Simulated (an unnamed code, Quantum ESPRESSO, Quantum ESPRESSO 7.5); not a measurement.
## Charging Pt(111), 4 layers, one monolayer of Li on fcc sites

Aim: potential against charge for Pt(111), 4 layers, one monolayer of Li on fcc sites facing a metal electrode, and the capacitance that follows.

Program: Quantum ESPRESSO 7.5. Level of theory: plane-wave DFT, PBE, GBRV ultrasoft pseudopotentials (geometry by the unnamed code with PAW datasets; geometry under PBE). Results are calculated unless marked as measured.

## Step 1: The starting structure

The cell holds 5 atoms: 4 Pt and 1 Li. Cell: a = 2.772 Å, b = 2.772 Å, c = 24.790 Å, α = 90.0°, β = 90.0°, γ = 60.0°. It derives from Pt. Vacuum lies along c.

Structure file:

```cif
data_structure
_symmetry_space_group_name_H-M 'P 1'
_symmetry_Int_Tables_number 1
_cell_length_a 2.7719
_cell_length_b 2.7719
_cell_length_c 24.7896
_cell_angle_alpha 90.000
_cell_angle_beta 90.000
_cell_angle_gamma 60.000
_cell_volume 164.95
loop_
_atom_site_label
_atom_site_type_symbol
_atom_site_fract_x
_atom_site_fract_y
_atom_site_fract_z
_atom_site_occupancy
Pt1 Pt 0.00000 0.00000 0.31465 1
Pt2 Pt 0.33333 0.33333 0.40594 1
Pt3 Pt 0.66667 0.66667 0.49724 1
Pt4 Pt 0.00000 0.00000 0.58854 1
Li5 Li 0.33333 0.33333 0.67324 1
```

## Step 2: Geometry from the unnamed code

A relaxation in the unnamed code fixes the structure of this slab for the runs on it.

input.yaml reads:

```yaml
crystal:
  lattice:
    - [2.7718585823, 0.0, 0.0]
    - [1.3859292911, 2.4004999479, 0.0]
    - [0.0, 0.0, 24.7896391657]
  atoms:
    - { symbol: Pt, position: [0.0, 0.0, 0.3146475811] }
    - { symbol: Pt, position: [0.3333333333, 0.3333333333, 0.4059443136] }
    - { symbol: Pt, position: [0.6666666667, 0.6666666667, 0.4972410461] }
    - { symbol: Pt, position: [0.0, 0.0, 0.5885377786] }
    - { symbol: Li, position: [0.3333333333, 0.3333333333, 0.6732365009] }
kpoints:
  mp_grid: { grid: [12, 12, 1] }
hamiltonian:
  xc: pbe
scf:
  occupations: { method: fermi_dirac, width: 0.1 }
  convergence: { dr2_threshold: 1.0e-08 }
efield:
  axis: 3
  dipole_correction: true
  ramp_position: 0.97
  ramp_width: 0.04
relax:
  f_tol: 0.01
  constraints: [{ sites: [0, 1] }]
output:
  write_potential: true
  write_density: true
  volumetric_format: npy
```

Launch:

```
$ dft run input.yaml --threads 4 --pin off --max-ram 8192MiB --backend cpu --events-out ev --progress --plain --runs-dir out
```

Numbers of over 12 decimals in the logs are rounded to 6 here.

Output:

```text
Engine: dft, x86_64-unknown-linux-gnu
Pseudopotentials: kind: paw
Pseudopotential: Pt, paw, valence charge 18, recommended cutoff 420 eV (normal), Pt.paw
Pseudopotential: Li, paw, valence charge 3, recommended cutoff 420 eV (normal), Li.paw
Functional definition: PBE
  parameter kappa = 0.804
  parameter beta = 0.066725
  exchange = pbe_x(kappa = kappa, mu = beta*pi^2/3)
  correlation = pbe_c(beta = beta)
Crystal: 5 atoms, lattice volume = 164.946 Å³
Basis set: ecut = 420 eV, 3263 PW (Γ), exchange–correlation on 40×40×360 points (8 copies of the dense FFT grid, shifted against one another)
Bands: 45, of which v1, the nominal top of the filled ones, is band 38 counted from 1 (37 counted from 0)
Symmetry: 6 space group operations
Space group: P3m1 (ITA 156), of the structure as read, at distance tolerance 5.5e-5 Å
k-points: 19 of 144 (time reversal used)
Non-local potential: Pt, projectors of the file, l = 0: 3, l = 1: 2, l = 2: 2, l = 3: 1
Non-local potential: Li, projectors of the file, l = 0: 3, l = 1: 2, l = 2: 1
PAW form: soft (Blöchl's): semilocal exchange-correlation on the pseudo side does not see the compensation charge
PAW one-centre angular grid: Pt, 590 points (default); XC on 64 Gauss nodes
PAW one-centre angular grid: Li, 110 points (default); XC on 64 Gauss nodes
Initial density: superposition of atomic densities (neutral atoms: chi_scale 0, normalization atom), corrected by the library's trained network
Initial wavefunctions: pseudopotential atomic-orbital guess
Functional: x = pbe(κ = 0.804, μ = 0.219515), c = pbe(β = 0.066725)
SCF iter   1: F=—  HF=-50296.580504 eV  |F-HF|=—  |Δ(HF+E_count)|=         —  Δρ=8.60e-3  dr2=2.34e0  ethr=1.77e-3  p=0.072 e·Å  D=7.92e-2 V/Å  ΔV_dip=-1.96 eV  dr2_dipole=7.39e-1  V_vac-E_F(+/−)=3.33/5.29 eV  ⟨swp⟩=8.6  Hψ=3778  notcnv=0
efield: sawtooth ramp at fractional position 0.9700 (set: `efield.ramp_position`, or a place that a band, a saddle search or an elastic batch's reference lends), width 0.0400; the density the first Hamiltonian is built on has a dipole p = 0.072 e·Å; the dipole correction subtracts the counter field D = 7.92e-2 V/Å, which shifts the + side's vacuum level by -1.96 eV against the − side's; the planar-averaged density in the ramp window peaks in size at 2.2e-5 e/Å³
preconditioner: auto → LDOS  [metal: Δε(μ)=0.003 eV  Ē_g=6.726 eV  σ=0.100 eV  W_gap=0.01  n_scr=18 (ndim 8)  ℏωp=18.5 eV  f_vac=0.519  D(μ)=6.69/eV (n_scr^D=50)  β→1.0]
SCF iter   2: F=—  HF=-50296.540637 eV  |F-HF|=—  |Δ(HF+E_count)|=   3.99e-2  Δρ=4.42e-3  dr2=7.28e-2  ethr=1.77e-3  p=0.071 e·Å  D=7.75e-2 V/Å  ΔV_dip=-1.92 eV  dr2_dipole=2.24e-3  V_vac-E_F(+/−)=3.71/5.63 eV  ⟨swp⟩=1.8  Hψ=1058  notcnv=0  defer=8
SCF iter   3: F=—  HF=-50296.534691 eV  |F-HF|=—  |Δ(HF+E_count)|=   5.95e-3  Δρ=1.87e-3  dr2=5.36e-2  ethr=9.71e-5  p=0.070 e·Å  D=7.64e-2 V/Å  ΔV_dip=-1.89 eV  dr2_dipole=1.42e-3  V_vac-E_F(+/−)=3.70/5.59 eV  ⟨swp⟩=2.2  Hψ=1411  notcnv=0  defer=11
SCF iter   4: F=—  HF=-50296.532234 eV  |F-HF|=—  |Δ(HF+E_count)|=   2.46e-3  Δρ=1.03e-3  dr2=8.82e-3  ethr=7.15e-5  p=0.071 e·Å  D=7.79e-2 V/Å  ΔV_dip=-1.93 eV  dr2_dipole=7.75e-4  V_vac-E_F(+/−)=3.70/5.63 eV  ⟨swp⟩=2.0  Hψ=1184  notcnv=0  defer=11
SCF iter   5: F=—  HF=-50296.531825 eV  |F-HF|=—  |Δ(HF+E_count)|=   4.09e-4  Δρ=4.86e-4  dr2=1.58e-3  ethr=1.18e-5  p=0.072 e·Å  D=7.84e-2 V/Å  ΔV_dip=-1.94 eV  dr2_dipole=4.88e-4  V_vac-E_F(+/−)=3.70/5.64 eV  ⟨swp⟩=1.9  Hψ=1188  notcnv=0  defer=11
SCF iter   6: F=—  HF=-50296.531711 eV  |F-HF|=—  |Δ(HF+E_count)|=   1.13e-4  Δρ=1.61e-4  dr2=2.05e-4  ethr=2.11e-6  p=0.072 e·Å  D=7.90e-2 V/Å  ΔV_dip=-1.96 eV  dr2_dipole=1.94e-5  V_vac-E_F(+/−)=3.68/5.64 eV  ⟨swp⟩=2.0  Hψ=1122  notcnv=0  defer=11
SCF iter   7: F=—  HF=-50296.531702 eV  |F-HF|=—  |Δ(HF+E_count)|=   9.23e-6  Δρ=6.64e-5  dr2=2.51e-5  ethr=2.73e-7  p=0.072 e·Å  D=7.91e-2 V/Å  ΔV_dip=-1.96 eV  dr2_dipole=1.62e-6  V_vac-E_F(+/−)=3.68/5.64 eV  ⟨swp⟩=2.3  Hψ=1176  notcnv=0  defer=11
SCF iter   8: F=—  HF=-50296.531737 eV  |F-HF|=—  |Δ(HF+E_count)|=   3.48e-5  Δρ=3.81e-5  dr2=6.14e-6  ethr=3.34e-8  p=0.072 e·Å  D=7.91e-2 V/Å  ΔV_dip=-1.96 eV  dr2_dipole=7.05e-8  V_vac-E_F(+/−)=3.68/5.64 eV  ⟨swp⟩=1.9  Hψ=1086  notcnv=0  defer=11
SCF iter   9: F=—  HF=-50296.531724 eV  |F-HF|=—  |Δ(HF+E_count)|=   1.33e-5  Δρ=1.66e-5  dr2=1.61e-6  ethr=8.19e-9  p=0.072 e·Å  D=7.91e-2 V/Å  ΔV_dip=-1.96 eV  dr2_dipole=3.73e-8  V_vac-E_F(+/−)=3.68/5.64 eV  ⟨swp⟩=2.1  Hψ=1182  notcnv=0  defer=8
SCF iter  10: F=—  HF=-50296.531724 eV  |F-HF|=—  |Δ(HF+E_count)|=   1.60e-7  Δρ=6.56e-6  dr2=2.66e-7  ethr=2.14e-9  p=0.072 e·Å  D=7.91e-2 V/Å  ΔV_dip=-1.96 eV  dr2_dipole=1.06e-8  V_vac-E_F(+/−)=3.68/5.64 eV  ⟨swp⟩=2.0  Hψ=1058  notcnv=0  defer=8
SCF iter  11: F=—  HF=-50296.531724 eV  |F-HF|=—  |Δ(HF+E_count)|=   9.20e-8  Δρ=1.42e-6  dr2=1.85e-8  ethr=3.55e-10  p=0.072 e·Å  D=7.91e-2 V/Å  ΔV_dip=-1.96 eV  dr2_dipole=2.71e-10  V_vac-E_F(+/−)=3.68/5.64 eV  ⟨swp⟩=1.7  Hψ=987  notcnv=0  defer=8
SCF iter  12: F=-50296.531724 eV  HF=-50296.531724 eV  |F-HF|=1.76e-9  |Δ(HF+E_count)|=   4.11e-9  Δρ=4.55e-7  dr2=1.41e-9  ethr=1.33e-11  p=0.072 e·Å  D=7.91e-2 V/Å  ΔV_dip=-1.96 eV  dr2_dipole=2.12e-11  V_vac-E_F(+/−)=3.68/5.64 eV  ⟨swp⟩=9.6  Hψ=5804  notcnv=0
SCF 1 converged in 12 iterations: F = -50296.531724 eV  dr2 = 1.41e-9
  greatest PAW one-centre occupation: 1.000 electrons in one spin orbital (limit 2), on the Pt atom at site 2 (counted from 0), in its partial waves of l = 0
relax step   1: F+E_penalty+E_count = -50296.53172394 eV  Δ(F+E_penalty+E_count) = +0.000e0 eV  max|allowed force component| = 1.131e0 eV/Å  Δτ_max = 0.0000 Å  (12 SCF iters, accepted)
Initial density: handed on by an earlier stage of this run
Initial wavefunctions: those handed on with the density
iter 1 solved again at ethr=2.91e-4 eV; its pass at ethr=3.10e-3 eV (dr2=2.18e-1 eV) is discarded
SCF iter   1: F=—  HF=-50296.652506 eV  |F-HF|=—  |Δ(HF+E_count)|=         —  Δρ=1.15e-2  dr2=2.25e-1  ethr=2.91e-4  p=0.072 e·Å  D=7.91e-2 V/Å  ΔV_dip=-1.96 eV  dr2_dipole=5.67e-2  V_vac-E_F(+/−)=3.72/5.68 eV  ⟨swp⟩=1.1  Hψ=3446  notcnv=0  defer=5
[...]
SCF iter  11: F=-50296.615212 eV  HF=-50296.615212 eV  |F-HF|=5.87e-9  |Δ(HF+E_count)|=   8.18e-9  Δρ=1.46e-6  dr2=9.09e-9  ethr=1.33e-11  p=0.082 e·Å  D=9.01e-2 V/Å  ΔV_dip=-2.23 eV  dr2_dipole=1.27e-9  V_vac-E_F(+/−)=3.44/5.67 eV  ⟨swp⟩=8.4  Hψ=6334  notcnv=0
SCF 2 converged in 11 iterations: F = -50296.615212 eV  dr2 = 9.09e-9
  greatest PAW one-centre occupation: 1.000 electrons in one spin orbital (limit 2), on the Pt atom at site 1 (counted from 0), in its partial waves of l = 0
relax step   2: F+E_penalty+E_count = -50296.61521192 eV  Δ(F+E_penalty+E_count) = -8.349e-2 eV  max|allowed force component| = 2.696e-1 eV/Å  Δτ_max = 0.1946 Å  (11 SCF iters, accepted)
SCF iter   1: F=—  HF=-50296.631492 eV  |F-HF|=—  |Δ(HF+E_count)|=         —  Δρ=3.89e-3  dr2=1.19e-1  ethr=4.64e-4  p=0.082 e·Å  D=9.01e-2 V/Å  ΔV_dip=-2.23 eV  dr2_dipole=8.30e-3  V_vac-E_F(+/−)=3.44/5.67 eV  ⟨swp⟩=3.4  Hψ=1842  notcnv=0  defer=11
efield: sawtooth ramp at fractional position 0.9700 (set: `efield.ramp_position`, or a place that a band, a saddle search or an elastic batch's reference lends), width 0.0400; the density the first Hamiltonian is built on has a dipole p = 0.082 e·Å; the dipole correction subtracts the counter field D = 9.01e-2 V/Å, which shifts the + side's vacuum level by -2.23 eV against the − side's; the planar-averaged density in the ramp window peaks in size at 5.6e-6 e/Å³
preconditioner: auto → LDOS  [metal: Δε(μ)=0.028 eV  Ē_g=6.699 eV  σ=0.100 eV  W_gap=0.07  n_scr=18 (ndim 8)  ℏωp=18.5 eV  f_vac=0.518  D(μ)=6.59/eV (n_scr^D=50)  β→1.0]
SCF iter   2: F=—  HF=-50296.627091 eV  |F-HF|=—  |Δ(HF+E_count)|=   4.40e-3  Δρ=2.29e-3  dr2=2.63e-2  ethr=1.58e-4  p=0.079 e·Å  D=8.72e-2 V/Å  ΔV_dip=-2.16 eV  dr2_dipole=1.09e-3  V_vac-E_F(+/−)=3.52/5.68 eV  ⟨swp⟩=2.0  Hψ=1427  notcnv=0  defer=12
SCF iter   3: F=—  HF=-50296.623930 eV  |F-HF|=—  |Δ(HF+E_count)|=   3.16e-3  Δρ=9.69e-4  dr2=8.68e-3  ethr=3.50e-5  p=0.080 e·Å  D=8.78e-2 V/Å  ΔV_dip=-2.18 eV  dr2_dipole=1.48e-3  V_vac-E_F(+/−)=3.51/5.68 eV  ⟨swp⟩=2.0  Hψ=1461  notcnv=0  defer=12
SCF iter   4: F=—  HF=-50296.623115 eV  |F-HF|=—  |Δ(HF+E_count)|=   8.15e-4  Δρ=4.12e-4  dr2=1.88e-3  ethr=1.16e-5  p=0.080 e·Å  D=8.78e-2 V/Å  ΔV_dip=-2.18 eV  dr2_dipole=3.79e-4  V_vac-E_F(+/−)=3.51/5.68 eV  ⟨swp⟩=2.0  Hψ=1136  notcnv=0  defer=12
SCF iter   5: F=—  HF=-50296.622942 eV  |F-HF|=—  |Δ(HF+E_count)|=   1.72e-4  Δρ=1.75e-4  dr2=3.45e-4  ethr=2.50e-6  p=0.080 e·Å  D=8.77e-2 V/Å  ΔV_dip=-2.17 eV  dr2_dipole=4.96e-5  V_vac-E_F(+/−)=3.51/5.68 eV  ⟨swp⟩=2.0  Hψ=1101  notcnv=0  defer=12
SCF iter   6: F=—  HF=-50296.622922 eV  |F-HF|=—  |Δ(HF+E_count)|=   2.10e-5  Δρ=5.24e-5  dr2=3.72e-5  ethr=4.60e-7  p=0.080 e·Å  D=8.78e-2 V/Å  ΔV_dip=-2.18 eV  dr2_dipole=8.58e-7  V_vac-E_F(+/−)=3.51/5.68 eV  ⟨swp⟩=2.0  Hψ=1212  notcnv=0  defer=12
SCF iter   7: F=—  HF=-50296.622939 eV  |F-HF|=—  |Δ(HF+E_count)|=   1.78e-5  Δρ=2.49e-5  dr2=6.50e-6  ethr=4.96e-8  p=0.080 e·Å  D=8.79e-2 V/Å  ΔV_dip=-2.18 eV  dr2_dipole=6.67e-7  V_vac-E_F(+/−)=3.50/5.68 eV  ⟨swp⟩=1.6  Hψ=950  notcnv=0  defer=12
SCF iter   8: F=—  HF=-50296.622939 eV  |F-HF|=—  |Δ(HF+E_count)|=   5.25e-7  Δρ=1.03e-5  dr2=1.41e-6  ethr=8.67e-9  p=0.080 e·Å  D=8.79e-2 V/Å  ΔV_dip=-2.18 eV  dr2_dipole=4.31e-7  V_vac-E_F(+/−)=3.50/5.68 eV  ⟨swp⟩=1.9  Hψ=1072  notcnv=0  defer=12
SCF iter   9: F=—  HF=-50296.622939 eV  |F-HF|=—  |Δ(HF+E_count)|=   3.97e-8  Δρ=3.91e-6  dr2=7.03e-8  ethr=1.88e-9  p=0.080 e·Å  D=8.79e-2 V/Å  ΔV_dip=-2.18 eV  dr2_dipole=1.92e-8  V_vac-E_F(+/−)=3.50/5.68 eV  ⟨swp⟩=1.8  Hψ=965  notcnv=0  defer=12
SCF iter  10: F=—  HF=-50296.622939 eV  |F-HF|=—  |Δ(HF+E_count)|=   8.54e-9  Δρ=1.65e-6  dr2=1.07e-8  ethr=9.37e-11  p=0.080 e·Å  D=8.79e-2 V/Å  ΔV_dip=-2.18 eV  dr2_dipole=2.56e-10  V_vac-E_F(+/−)=3.50/5.68 eV  ⟨swp⟩=2.0  Hψ=1164  notcnv=0  defer=12
SCF iter  11: F=-50296.622939 eV  HF=-50296.622939 eV  |F-HF|=8.95e-10  |Δ(HF+E_count)|=   8.16e-9  Δρ=7.13e-7  dr2=3.29e-9  ethr=1.33e-11  p=0.080 e·Å  D=8.79e-2 V/Å  ΔV_dip=-2.18 eV  dr2_dipole=3.51e-11  V_vac-E_F(+/−)=3.50/5.68 eV  ⟨swp⟩=9.0  Hψ=5405  notcnv=0
SCF 3 converged in 11 iterations: F = -50296.622939 eV  dr2 = 3.29e-9
relax step   3: F+E_penalty+E_count = -50296.62293887 eV  Δ(F+E_penalty+E_count) = -7.727e-3 eV  max|allowed force component| = 9.361e-3 eV/Å  Δτ_max = 0.0641 Å  (11 SCF iters, accepted)
NSCF: frozen V_eff on 19 k-points
the band table was solved once a step of the walk had ended and its energy, with any forces and stress, was formed, with the checks that follow a solve (4197 applications of the Hamiltonian). They found nothing against the state; the energy, forces and stress were not computed again (output.eigenvalues in the input reference)
WARN: The output density's exchange-correlation potential varies sharply where the density is thin. Do not read a vacuum level from v_tot or v_xc, or from such a field of the output density. On a cell that repeats whose density bears no net charge and no dipole along the vacuum's axis use v_es (v_loc + v_h of the components); under efield.dipole_correction with no amplitude use v_es + v_field, which holds any externa [...]
SCF converged after 11 iterations
Free energy (F): -50296.622939 eV
Harris-Foulkes:  -50296.622939 eV  (|F-HF|=8.95e-10)
Internal energy: -50296.411754 eV  (E = F + TS)
E sigma→0 (E₀):  -50296.517347 eV
Entropy (-TS):   -0.211184 eV (-42.237 meV/atom)
Fermi energy:    6.204456 eV
Dipole field:    D = 0.087949 V/Å  (p = 0.080170 e·Å, saw-weighted, corrected)
Work function:   Φ+ = 3.5016 eV   Φ− = 5.6818 eV
Levels:          The Fermi level and band energies are counted from a zero that moves with the ramp; work functions are not
--- Per-component energies (eV) ---
  E_band       = -1803.706254
  E_kinetic    = 2571.123962
  E_local      = -123536.609244  (includes V_loc(G=0)·N_el)
  E_nonlocal   = 766.524462
  E_hartree    = 60390.571917
  E_xc         = -1056.544385
  E_vxc        = -1223.324605  (∫ρ·V_xc dr)
  E_paw        = -37837.112936  (= ΣΔE_a)
  E_vpaw       = -1166.921563  (= ΣTr[D̂ρ^β])
  E_aug_tail   = 0.000809  (compensation charges beyond the density's cutoff)
  E_efield     = 0.003525  (sawtooth field / dipole correction)
  E_vefield    = 4.359590  (∫n·V_field dr)
  E_ewald      = 48405.630135
  E_smearing   = -0.211184  (= −TS)
  E_closure    = 0.000000  (closes the sum)
  Σ components = -50296.622939   (vs F -50296.622939, Δ=0.00e0)
--- Forces (eV/Å), atoms counted from 1 ---
  atom   1  Pt    -0.00000000    -0.00000000    -0.51043404
  atom   2  Pt     0.00000000    -0.00000000     0.51796849
  atom   3  Pt    -0.00000000     0.00000000    -0.00936079
  atom   4  Pt    -0.00000000    -0.00000000    -0.00603557
  atom   5  Li    -0.00000000     0.00000000     0.00785156
  max |Σ_I F_I| component: 1.03e-5 eV/Å
--- Band table (eV; the first three rows and the last of 19) ---
  k-point 0: bands = [... 34 lower, 4.7267, 4.9882, 4.9882, 5.5450, 5.5450, 5.8788, 6.1128, 6.1128, ... 3 higher]
  k-point 1: bands = [... 34 lower, 4.5970, 4.9510, 4.9846, 5.2323, 5.5449, 5.7470, 6.1241, 6.5004, ... 3 higher]
  k-point 2: bands = [... 34 lower, 4.4338, 4.5827, 4.9335, 5.3643, 5.5292, 6.1476, 6.1939, 7.3842, ... 3 higher]
  k-point 18: bands = [... 34 lower, 5.7825, 5.8367, 5.9282, 9.3362, 10.0037, 11.1685, 11.2676, 11.4309, ... 3 higher]
--- Relaxed structure (3 steps of the walk, 3 accepted, 0 SCFs on fresh bases) ---
  F+E_penalty+E_count = -50296.62293887 eV   max|allowed force component| = 9.361e-3 eV/Å
  atoms:
    - { symbol: Pt, position: [-1.4802973661453342e-17, -1.480297366145334e-17, 0.314648] }
    - { symbol: Pt, position: [0.333333, 0.333333, 0.405944] }
    - { symbol: Pt, position: [0.666667, 0.666667, 0.500045] }
    - { symbol: Pt, position: [-1.1435930819971818e-17, -1.6486495082194102e-17, 0.597348] }
    - { symbol: Li, position: [0.333333, 0.333333, 0.676630] }
```

Run time: 6.7 s. Hardware: 4 threads of Intel Xeon Platinum 8559C (Emerald Rapids), shared host; peak memory 0.54 GiB.

Relaxation path:

| step | energy less that of the first step (eV) | largest force component (eV/Å) |
| --- | --- | --- |
| 1 | 0.0000 | 1.1315 |
| 2 | -0.0835 | 0.2696 |
| 3 | -0.0912 | 0.0094 |

Forces are held to the 6 operations that the run works with; a distortion that breaks them can't arise in this run.

The atoms that moved most (Å):

```csv
atom,dx,dy,dz,length
Pt4,0.000,0.000,0.218,0.218
Li5,0.000,0.000,0.084,0.084
Pt3,0.000,0.000,0.070,0.070
```

The relaxed structure:

```xyz
5
Lattice="2.7719 0.0000 0.0000 1.3859 2.4005 0.0000 0.0000 0.0000 24.7896" Properties=species:S:1:pos:R:3
Pt    0.0000    0.0000    7.8000
Pt    1.3859    0.8002   10.0632
Pt    2.7719    1.6003   12.3959
Pt    0.0000    0.0000   14.8080
Li    1.3859    0.8002   16.7734
```

The relaxation lowers the energy by 18 meV an atom. Held were the atoms numbered 1 and 2; the forces quoted are those on the free ones.

Read from the output:

- free energy: -50296.6229 eV
- energy at zero smearing: -50296.5173 eV
- smearing term TS: 0.2112 eV
- Fermi energy: 6.204 eV
- symmetry operations: 6
- work function of the upper face: 3.502 eV
- work function of the lower face: 5.682 eV
- dipole along the normal: 0.08017 e·Å

(Continued in part 2 of 6.)

[Logs are printed without paths, hosts, clocks, repeated set-up lines and the standing remarks that a program may print on its own settings, such as how far it seeks lower states.]

[Hosts, paths, dates, database ids (printed as entryN), source tags and the programs' standing remarks are cut or masked in the printed files.]

[Maps of the electrostatic potential energy from the unnamed code leave out the sawtooth potential of an applied field or a dipole correction, so their vacuum need not be flat; planar profiles and work functions include it.]
